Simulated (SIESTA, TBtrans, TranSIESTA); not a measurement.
# Transport through 3 layers of LiF(001) between Al(100) leads (relaxed at zero bias, lead layers held), part 4 of 6

Wanted: T(E) and the current-voltage curve of 3 layers of LiF(001) between Al(100) leads (relaxed at zero bias, lead layers held). The current runs along the third cell vector; the first and last atoms are layers of the leads.

SIESTA 5.4.2, TranSIESTA 5.4.2 and TBtrans 5.4.2; PBE, numerical atomic orbitals (SZP), PseudoDojo norm-conserving files converted to PSML; Green functions with half-infinite leads (the session's first sound run).

So far, transmission at the Fermi level: step 5 (transmission at zero bias) 0.0108. Also open channels of the lead: step 5 1.68.

**6. The open system under bias, bias -0.3 V**

This step: PBE, numerical atomic orbitals (SZP), PseudoDojo norm-conserving files converted to PSML; open system by non-equilibrium Green functions (TranSIESTA 5.4.2).

The lower lead's level is set to -0.15 eV and the upper one's to +0.15 eV. The run starts from the density of the voltage before, since a large jump in bias often fails to converge.

DEV.fdf

```
SystemLabel DEV
NumberOfAtoms 19
NumberOfSpecies 3
%block ChemicalSpeciesLabel
  1 13 Al
  2 9 F
  3 3 Li
%endblock ChemicalSpeciesLabel
LatticeConstant 1.0 Ang
%block LatticeVectors
  2.856711 0.000000 0.000000
  0.000000 2.856711 0.000000
  0.000000 0.000000 33.500000
%endblock LatticeVectors
AtomicCoordinatesFormat Ang
%block AtomicCoordinatesAndAtomicSpecies
  0.000000 0.000000 1.010000 1
  1.428356 1.428356 3.030000 1
  0.000000 0.000000 5.050000 1
  1.428356 1.428356 7.070000 1
  0.000000 0.000000 9.114496 1
  1.428356 1.428356 11.153766 1
  1.428355 1.428356 13.772508 2
  0.000000 0.000000 13.765852 3
  0.000000 0.000000 15.739742 2
  1.428356 1.428356 15.740847 3
  1.428356 1.428356 17.708902 2
  0.000000 0.000000 17.716015 3
  1.428356 1.428356 20.341628 1
  0.000000 0.000000 22.381322 1
  1.428356 1.428356 24.426538 1
  0.000000 0.000000 26.430000 1
  1.428356 1.428356 28.450000 1
  0.000000 0.000000 30.470000 1
  1.428356 1.428356 32.490000 1
%endblock AtomicCoordinatesAndAtomicSpecies
XC.Functional GGA
XC.Authors PBE
PAO.BasisSize SZP
PAO.EnergyShift 0.01 Ry
PAO.SplitNorm 0.15
Mesh.Cutoff 300 Ry
ElectronicTemperature 300 K
Spin non-polarized
MaxSCFIterations 120
SCF.MustConverge true
SCF.DM.Tolerance 0.002
SCF.H.Tolerance 0.03 eV
TS.SCF.DM.Tolerance 0.0001
TS.SCF.H.Tolerance 3.675e-04 Ry
SCF.Mixer.Method Pulay
SCF.Mixer.Weight 0.05
SCF.Mixer.History 4
WriteMullikenPop 1
PAO.Polarization.NonPerturbative true
%block kgrid.MonkhorstPack
  10 0 0 0.0
  0 10 0 0.0
  0 0 2 0.0
%endblock kgrid.MonkhorstPack
%block TS.Elecs
  Left
  Right
%endblock TS.Elecs
%block TS.Elec.Left
  HS ELEC.TSHS
  DM-init bulk
  chemical-potential Left
  semi-inf-direction -A3
  electrode-position 1
  bulk true
  Eta 0.0001 eV
  Out-of-core true
  tbt.Out-of-core false
%endblock TS.Elec.Left
%block TS.Elec.Right
  HS ELEC.TSHS
  DM-init bulk
  chemical-potential Right
  semi-inf-direction +A3
  electrode-position end -1
  bulk true
  Eta 0.0001 eV
  Out-of-core true
  tbt.Out-of-core false
%endblock TS.Elec.Right
%block TS.ChemPots
  Left
  Right
%endblock TS.ChemPots
%block TS.ChemPot.Left
  mu V/2
  contour.eq
    begin
      C-Left
      T-Left
    end
%endblock TS.ChemPot.Left
%block TS.Contour.C-Left
  part circle
  from -70.0 eV + V/2 to -10 kT + V/2
  points 40
  method g-legendre
%endblock TS.Contour.C-Left
%block TS.Contour.T-Left
  part tail
  from prev to inf
  points 10
  method g-fermi
%endblock TS.Contour.T-Left
%block TS.ChemPot.Right
  mu -V/2
  contour.eq
    begin
      C-Right
      T-Right
    end
%endblock TS.ChemPot.Right
%block TS.Contour.C-Right
  part circle
  from -70.0 eV - V/2 to -10 kT - V/2
  points 40
  method g-legendre
%endblock TS.Contour.C-Right
%block TS.Contour.T-Right
  part tail
  from prev to inf
  points 10
  method g-fermi
%endblock TS.Contour.T-Right
TS.Elecs.Neglect.Principal true
TS.Contours.Eq.Pole 2.5 eV
%block TS.Contours.nEq
  neq
%endblock TS.Contours.nEq
%block TS.Contour.nEq.neq
  part line
  from -|V|/2 - 5 kT to |V|/2 + 5 kT
  delta 0.02 eV
  method mid-rule
%endblock TS.Contour.nEq.neq
Diag.ParallelOverK true
SaveElectrostaticPotential true
DM.UseSaveDM true
SolutionMethod transiesta
TS.Voltage -0.3 eV
TS.SCF.dQ.Converge false
TS.Contours.nEq.Eta 0.005 eV
```

Command:

```console
$ OMP_NUM_THREADS=1 mpirun -n 4 siesta DEV.fdf > main.scf-0.3.out
```

What it wrote:

```text
[set-up: chosen lines alone; mixer, timer, moment and ruler lines and repeats of a warning are left out throughout]
                           *  WELCOME TO SIESTA  *
reinit: Reading from file DEV.fdf
reinit: System Label: DEV
Semicore shell(s) with  2 electrons included in the valence for Li
# WARNING: This information might be incomplete!
siesta: System type = bulk
initatomlists: Number of atoms, orbitals, and projectors:     19   159   297
redata: Spin configuration                          = none
redata: Mesh Cutoff                                 =   300.0000 Ry
redata: Max. number of SCF Iter                     =      120
Total number of electrons:    69.000000
siesta: k-grid: Number of k-points = 116
Electrode: Left has very few k-points in the semi-infinite direction, at least 20 is recommended.
ts: Voltage                                         =   -0.3000 Volts
ts: Electronic temperature                          =  300.000000 K
ts: Solution method                                 =    BTD
ts:           >> Electrodes <<
ts: >> Left
ts:   Semi-infinite direction for electrode         = negative wrt. E3
ts:   Chemical shift                                =   -0.150000 eV
ts:   Electronic temperature                        =  300.000000 K
ts:   Bulk H, S in electrode region                 =    T
ts: >> Right
ts:   Semi-infinite direction for electrode         = positive wrt. E3
ts:   Chemical shift                                =    0.150000 eV
ts:   Electronic temperature                        =  300.000000 K
ts:   Bulk H, S in electrode region                 =    T
ts:            >> Residual contour <<
ts:    Number of poles                              =   16
ts:    Number of poles                              =   16
ts:          >> Equilibrium contour <<
ts:         >> non-Equilibrium contour <<
 Left principal cell is perfect!
 Right principal cell is perfect!
Attempting to read DM, EDM from TSDE file... Succeeded...
                     *  WELCOME TO TRANSIESTA  *
InitMesh: MESH = 30 x 30 x 360 = 324000
InitMesh: Mesh cutoff (required, used) =   300.000   304.798 Ry
[...]
transiesta: Charge distribution, target =     69.00000
Total charge                  [Q]  :     68.99961
Device                        [D]  :     44.32067
Left                          [E1] :    11.25377
Left                 / device [C1] :     0.67618
Right                         [E2] :    11.25377
Right                / device [C2] :     0.74900
Other                         [O]  :      0.74623
Excess charge                [dQ]  : -3.91460E-04
ts-q:         D        E1        C1        E2        C2         dQ
ts-q:    44.389    11.254     0.533    11.254     0.871  0.467E-01
[...]
iscf     Eharris(eV)        E_KS(eV)     FreeEng(eV)     dDmax    Ef(eV) dHmax(eV)
ts-scf:    1    -3676.371742    -3684.851674    -3684.851674  0.015933 -4.650363 19.309214
ts-q:    56.430    11.254     1.438    11.254   -27.422 -0.153E+02
ts-scf:    2    23122.159767     4757.481277     4757.481277  0.763524 -4.650363962.892506
ts-q:    44.566    11.254     0.996    11.254     1.142  0.957E+00
ts-scf:    3    -3579.056245    -3692.453453    -3692.453453  0.750183 -4.650363 18.174241
ts-q:    44.451    11.254     0.699    11.254     0.971  0.374E+00
ts-scf:    4    -3685.266742    -3690.033293    -3690.033293  0.030992 -4.650363 17.466873
ts-q:    44.407    11.254     0.663    11.254     0.933  0.256E+00
ts-scf:    5    -3688.754188    -3689.341461    -3689.341461  0.004089 -4.650363 15.431834
ts-q:    44.420    11.254     0.679    11.254     0.912  0.265E+00
ts-scf:    6    -3690.332671    -3689.862373    -3689.862373  0.002748 -4.650363 13.879058
ts-q:    44.336    11.254     0.697    11.254     0.669 -0.443E-01
ts-scf:    7    -3684.404029    -3688.367518    -3688.367518  0.023208 -4.650363  3.518660
ts-q:    44.328    11.254     0.681    11.254     0.711 -0.264E-01
ts-scf:    8    -3688.960055    -3688.693970    -3688.693970  0.006233 -4.650363  1.344492
ts-q:    44.322    11.254     0.682    11.254     0.728 -0.145E-01
ts-scf:    9    -3688.986259    -3688.843001    -3688.843001  0.004228 -4.650363  1.038065
ts-q:    44.323    11.254     0.675    11.254     0.739 -0.996E-02
ts-scf:   10    -3688.906121    -3688.878139    -3688.878139  0.002753 -4.650363  0.455838
ts-q:    44.318    11.254     0.676    11.254     0.749 -0.303E-02
ts-scf:   11    -3689.058972    -3688.970668    -3688.970668  0.002426 -4.650363  0.174495
ts-q:    44.319    11.254     0.676    11.254     0.752  0.150E-04
[... further lines left out ...]
ts-q:    44.318    11.254     0.675    11.254     0.751 -0.127E-02
ts-scf:   16    -3688.995025    -3688.986015    -3688.986015  0.001009 -4.650363  0.060241
ts-q:    44.319    11.254     0.675    11.254     0.750 -0.205E-02
ts-scf:   17    -3688.966958    -3688.976332    -3688.976332  0.000913 -4.650363  0.041160
ts-q:    44.320    11.254     0.677    11.254     0.751  0.947E-03
ts-scf:   18    -3689.028848    -3689.003123    -3689.003123  0.000831 -4.650363  0.025708
ts-q:    44.319    11.254     0.675    11.254     0.750 -0.191E-02
ts-scf:   19    -3688.950541    -3688.976388    -3688.976388  0.000710 -4.650363  0.025677
ts-q:    44.319    11.254     0.676    11.254     0.750 -0.819E-03
ts-scf:   20    -3688.994944    -3688.985851    -3688.985851  0.000470 -4.650363  0.010028
ts-q:    44.319    11.254     0.676    11.254     0.750 -0.786E-03
ts-scf:   21    -3688.986082    -3688.985965    -3688.985965  0.000090 -4.650363  0.014888
ts-q:    44.320    11.254     0.676    11.254     0.750  0.131E-03
ts-scf:   22    -3688.997919    -3688.992140    -3688.992140  0.000526 -4.650363  0.036073
ts-q:    44.319    11.254     0.676    11.254     0.750 -0.725E-03
ts-scf:   23    -3688.980310    -3688.986065    -3688.986065  0.000500 -4.650363  0.005132
ts-q:    44.320    11.254     0.676    11.254     0.750 -0.440E-03
ts-scf:   24    -3688.990280    -3688.988219    -3688.988219  0.000207 -4.650363  0.005103
ts-q:    44.320    11.254     0.676    11.254     0.750 -0.716E-03
ts-scf:   25    -3688.983383    -3688.985756    -3688.985756  0.000145 -4.650363  0.004773
ts-q:    44.320    11.254     0.676    11.254     0.750 -0.616E-03
ts-scf:   26    -3688.986206    -3688.986001    -3688.986001  0.000219 -4.650363  0.005019
ts-q:    44.320    11.254     0.676    11.254     0.750 -0.624E-03
ts-scf:   27    -3688.985815    -3688.985904    -3688.985904  0.000026 -4.650363  0.002727
SCF Convergence by DM+H criterion
max |DM_out - DM_in|         :     0.0000262043
max |H_out - H_in|      (eV) :     0.0027273452
     Q(TS) - Q(dev)          :    -0.0006236217
SCF cycle converged after 27 iterations
[...]
siesta: E_KS(eV) =            -3422.3993
[...]
Max    0.460798    constrained
[...]
Max    0.460798    constrained
[...]
transiesta: Charge distribution, target =     69.00000
Total charge                  [Q]  :     68.99938
Device                        [D]  :     44.31993
Left                          [E1] :    11.25377
Left                 / device [C1] :     0.67593
Right                         [E2] :    11.25377
Right                / device [C2] :     0.74974
Other                         [O]  :      0.74623
Excess charge                [dQ]  : -6.23622E-04
[...]
siesta: Final energy (eV):
siesta:  Band Struct. =   -1023.051348
siesta:       Kinetic =    2064.689602
siesta:       Hartree =    9257.457903
siesta:         Edftu =       0.000000
siesta:       Eso     =       0.000000
siesta:    Ext. field =       0.000000
siesta:         Exch. =    -890.337641
siesta:         Corr. =     -88.419265
siesta:     Bulk bias =       0.000000
siesta:   Exch.-corr. =    -978.756906
siesta:  Ion-electron =  -20528.637336
siesta:       Ion-ion =    6762.847456
siesta:       Ekinion =       0.000000
siesta: D3 dispersion =       0.000000
siesta:         Total =   -3422.399281
ts:         E-dN  =       0.240918
ts:     Band Stru =    -808.022379
ts:       Kinetic =    1892.963984
ts:      Ion-elec =  -20623.498341
ts:         Total =   -3688.985904
siesta:         Fermi =      -4.650363
siesta: Atomic forces (eV/Ang):
siesta:      1    0.000001    0.000001   -0.022797
siesta:      2    0.000000   -0.000003   -0.012056
siesta:      3    0.000004    0.000009    0.100371
siesta:      4    0.000008   -0.000016   -0.107748
siesta:      5   -0.000010   -0.000262   -0.003872
siesta:      6   -0.000014    0.000273    0.460798
siesta:      7    0.000007   -0.000026   -0.006983
siesta:      8    0.000006    0.000035    0.033061
siesta:      9   -0.000004   -0.000011   -0.041539
siesta:     10   -0.000006   -0.000012    0.047924
siesta:     11   -0.000018   -0.000018   -0.101708
siesta:     12    0.000003    0.000026    0.050895
siesta:     13   -0.000038    0.000042   -0.430203
siesta:     14   -0.000007    0.000000    0.052306
siesta:     15    0.000040   -0.000017    0.041630
siesta:     16   -0.000003   -0.000002   -0.013402
siesta:     17    0.000002    0.000001    0.019380
siesta:     18    0.000020   -0.000032   -0.014137
siesta:     19   -0.000001   -0.000001   -0.028346
siesta: ----------------------------------------
siesta:    Tot   -0.000010   -0.000011    0.023574
[...]
WARNING: BASIS_ENTHALPY and BASIS_HARRIS_ENTHALPY files are deprecated. They will be removed in future releases.
[...]
Mulliken Atomic Populations:
Atom #   charge [q] valence [e]  Species
     1     0.000000    3.000000  Al
     2    -0.000073    3.000073  Al
     3    -0.001569    3.001569  Al
     4     0.036790    2.963210  Al
     5    -0.015302    3.015302  Al
     6    -0.136092    3.136092  Al
     7    -0.312273    7.312273  F
     8     0.436263    2.563737  Li
     9    -0.351598    7.351598  F
    10     0.341093    2.658907  Li
    11    -0.313305    7.313305  F
    12     0.433664    2.566336  Li
    13    -0.138975    3.138975  Al
    14     0.006756    2.993244  Al
    15     0.017002    2.982998  Al
    16    -0.004806    3.004806  Al
    17     0.003040    2.996960  Al
    18     0.000010    2.999990  Al
    19    -0.000000    3.000000  Al
--------------------
 Total     0.000624
[...]
Job completed
Job completed
```

The job ended after 3 min (4 MPI ranks of Arm Neoverse V1, shared host; peak memory 0.99 GiB).

This step gave:

```
excess charge of the open region : -6.24e-4 e
```

Electrostatic, planar mean. Potential energy less that at 0 V, bias -0.3 V against z:

z (Å), potential energy less that at 0 V, bias -0.3 V (eV) and a bar from the least value:
```
        0     -0.150 
        1     -0.150 
        2     -0.149 
        3     -0.149 
        4     -0.150 
        5     -0.150 
        6     -0.150 
        7     -0.150 
        8     -0.151 
        9     -0.150 
       10     -0.150 
       11     -0.150 
       12     -0.148 
       13     -0.112 ####
       14     -0.077 #######
       15     -0.031 ############
       16      0.010 ################
       17      0.057 #####################
       18      0.095 ########################
       19      0.133 ############################
       20      0.151 ##############################
       21      0.148 ##############################
       22      0.149 ##############################
       23      0.149 ##############################
       24      0.145 #############################
       25      0.147 ##############################
       26      0.149 ##############################
       27      0.146 #############################
       28      0.146 ##############################
       29      0.147 ##############################
       30      0.148 ##############################
       31      0.149 ##############################
       32      0.150 ##############################
       33      0.151 ##############################
```

The open region is not held to a fixed charge; it ends 6.2e-4 electron under neutrality, which is small. Between means over 1.5 Å inside either lead (below z = 11.2 and above 22.4 Å) the potential energy changes by 99.2 % of the bias.

**7. Transmission and current under bias, bias -0.3 V**

This step: PBE, numerical atomic orbitals (SZP), PseudoDojo norm-conserving files converted to PSML; open system by non-equilibrium Green functions (TBtrans 5.4.2).

The transmission is formed anew from the Hamiltonian under bias, and the current is its integral weighted by the difference of the leads' Fermi functions.

TBT.fdf

```
TS.Voltage -0.3 eV
%block TBT.k
  18 0 0 0.0
  0 18 0 0.0
  0 0 1 0.0
%endblock TBT.k
%block TBT.Contour.line
  from -1.02 eV to 1.02 eV
  delta 0.04 eV
  method mid-rule
%endblock TBT.Contour.line
TBT.T.Bulk true
TBT.DOS.Gf true
TBT.T.Eig 0
TBT.Elecs.Eta 0.0001 eV
%include DEV.fdf
```

Command:

```console
$ OMP_NUM_THREADS=1 mpirun -n 4 tbtrans TBT.fdf > main.tbt-0.3.out
```

What it wrote:

```text
[set-up: chosen lines alone; mixer, timer, moment and ruler lines and repeats of a warning are left out throughout]
                           *  WELCOME TO TBtrans  *
reinit: Reading from file TBT.fdf
reinit: System Label: DEV
tbt: Number of transport k-points = 164
tbt: Electronic temperature (reference)             =  300.0000 K
tbt: Voltage                                        =   -0.3000 Volts
tbt:           >> Electrodes <<
tbt: >> Left
tbt:   Chemical shift                               =   -0.150000 eV
tbt:   Electronic temperature                       =  300.000000 K
tbt:   Electrode self-energy imaginary Eta          =  0.1000E-03 eV
tbt: >> Right
tbt:   Chemical shift                               =    0.150000 eV
tbt:   Electronic temperature                       =  300.000000 K
tbt:   Electrode self-energy imaginary Eta          =  0.1000E-03 eV
ts:              >> TBtrans contour <<
 Left principal cell is perfect!
 Right principal cell is perfect!
Region (11): [A]-device
  [ 5 -- 15 ]
  [ 1 -- 4 ]
  [ 16 -- 19 ]
  [ 12 -- 15 ]
Region (3): [TRI] device region
tbt: [memory] sum of electrode and sparse: 7.215 MB
tbt: Estimated file size of DEV.TBT.nc: 5.178 MB
[...]
Currents (ensure entire Fermi function window):
Left -> Right, V [V] / I [A]: -.300000     V / -.135876E-08 A
Left -> Right, V [V] / P [W]: -.300000     V / -.221697E-09 W
```

Wall time 20 s (4 MPI ranks); peak memory 0.24 GiB.

This step gave:

| Quantity | Value |
| --- | --- |
| transmission at the Fermi level | 1.01e-4 |
| current | -2.72e-9 A, both spins |

One spin; bias -0.3 V. Transmission against energy, zero at the mean Fermi level:

| energy (eV) | transmission |
| --- | --- |
| -1.000 | 1.4e-4 |
| -0.920 | 1.2e-4 |
| -0.880 | 1.1e-4 |
| -0.800 | 1.3e-4 |
| -0.720 | 1.0e-4 |
| -0.640 | 1.5e-4 |
| -0.600 | 9.2e-5 |
| -0.520 | 9.2e-5 |
| -0.440 | 8.7e-5 |
| -0.360 | 1.1e-4 |
| -0.320 | 1.1e-4 |
| -0.240 | 9.0e-5 |
| -0.160 | 9.5e-5 |
| -0.120 | 9.4e-5 |
| -0.040 | 1.7e-4 |
| 0.000 | 1.0e-4 |
| 0.040 | 8.3e-5 |
| 0.120 | 2.0e-4 |
| 0.160 | 1.7e-4 |
| 0.240 | 8.4e-5 |
| 0.320 | 9.2e-5 |
| 0.360 | 1.3e-4 |
| 0.400 | 2.5e-4 |
| 0.440 | 1.7e-4 |
| 0.520 | 7.7e-5 |
| 0.600 | 1.5e-4 |
| 0.640 | 9.3e-5 |
| 0.720 | 2.1e-4 |
| 0.760 | 2.5e-4 |
| 0.800 | 8.9e-5 |
| 0.880 | 1.2e-4 |
| 0.920 | 4.0e-4 |
| 1.000 | 1.2e-4 |

The current is -2.72 nA for both spins, so I/V is 1.2e-4 G0. TBtrans prints one spin, half of that.

**8. Self-consistent junction under bias, bias -0.6 V**

This step: PBE, numerical atomic orbitals (SZP), PseudoDojo norm-conserving files converted to PSML; open system by non-equilibrium Green functions (TranSIESTA 5.4.2).

The bias moves on to -0.6 V from the last converged density.

DEV.fdf, as its differences from that of step 6:

```diff
@@ -145,3 +145,3 @@
 SolutionMethod transiesta
-TS.Voltage -0.3 eV
+TS.Voltage -0.6 eV
 TS.SCF.dQ.Converge false
```

Command:

```console
$ OMP_NUM_THREADS=1 mpirun -n 4 siesta DEV.fdf > main.scf-0.6.out
```

What it wrote:

```text
[...]
initatomlists: Number of atoms, orbitals, and projectors:     19   159   297
siesta: k-grid: Number of k-points = 116
ts: Voltage                                         =   -0.6000 Volts
Attempting to read DM, EDM from TSDE file... Succeeded...
InitMesh: MESH = 30 x 30 x 360 = 324000
[...]
iscf     Eharris(eV)        E_KS(eV)     FreeEng(eV)     dDmax    Ef(eV) dHmax(eV)
[...]
ts-scf:   32    -3688.967324    -3688.973512    -3688.973512  0.000332 -4.650363  0.012476
ts-q:    44.320    11.254     0.676    11.254     0.749 -0.669E-03
[...]
ts-scf:   34    -3688.975523    -3688.975823    -3688.975823  0.000189 -4.650363  0.005865
ts-q:    44.320    11.254     0.676    11.254     0.750 -0.705E-03
ts-scf:   35    -3688.976095    -3688.975964    -3688.975964  0.000037 -4.650363  0.004563
[...]
SCF Convergence by DM+H criterion
max |DM_out - DM_in|         :     0.0000368871
max |H_out - H_in|      (eV) :     0.0045633467
     Q(TS) - Q(dev)          :    -0.0007050621
SCF cycle converged after 35 iterations
Total charge                  [Q]  :     68.99929
Excess charge                [dQ]  : -7.05062E-04
siesta:         Total =   -3422.389341
siesta:         Fermi =      -4.650363
Job completed
```

It took 4.1 min on 4 MPI ranks; peak memory 0.99 GiB.

Electrostatic, planar mean. Potential energy less that at 0 V, bias -0.6 V against z:

| z (Å) | potential energy less that at 0 V, bias -0.6 V (eV) |
| --- | --- |
| 0 | -0.300 |
| 2 | -0.299 |
| 4 | -0.299 |
| 6 | -0.299 |
| 8 | -0.298 |
| 10 | -0.296 |
| 12 | -0.294 |
| 14 | -0.163 |
| 16 | 0.0121 |
| 18 | 0.186 |
| 20 | 0.301 |
| 22 | 0.295 |
| 24 | 0.292 |
| 26 | 0.296 |
| 28 | 0.294 |
| 30 | 0.298 |
| 32 | 0.300 |

The open region is not held to a fixed charge; it ends 7.1e-4 electron under neutrality, which is small. Between means over 1.5 Å inside either lead (below z = 11.2 and above 22.4 Å) the potential energy changes by 98.4 % of the bias.

[end of part 4 of 6]

[Logs are printed without paths, hosts, clocks, repeated set-up lines and the standing remarks that a program may print on its own settings, such as how far it seeks lower states.]

[Hosts, paths, dates, database ids (printed as entryN), source tags and the programs' standing remarks are cut or masked in the printed files.]

[The hand estimate by Mott's formula is printed only where it lies within 25 % of the full integral.]
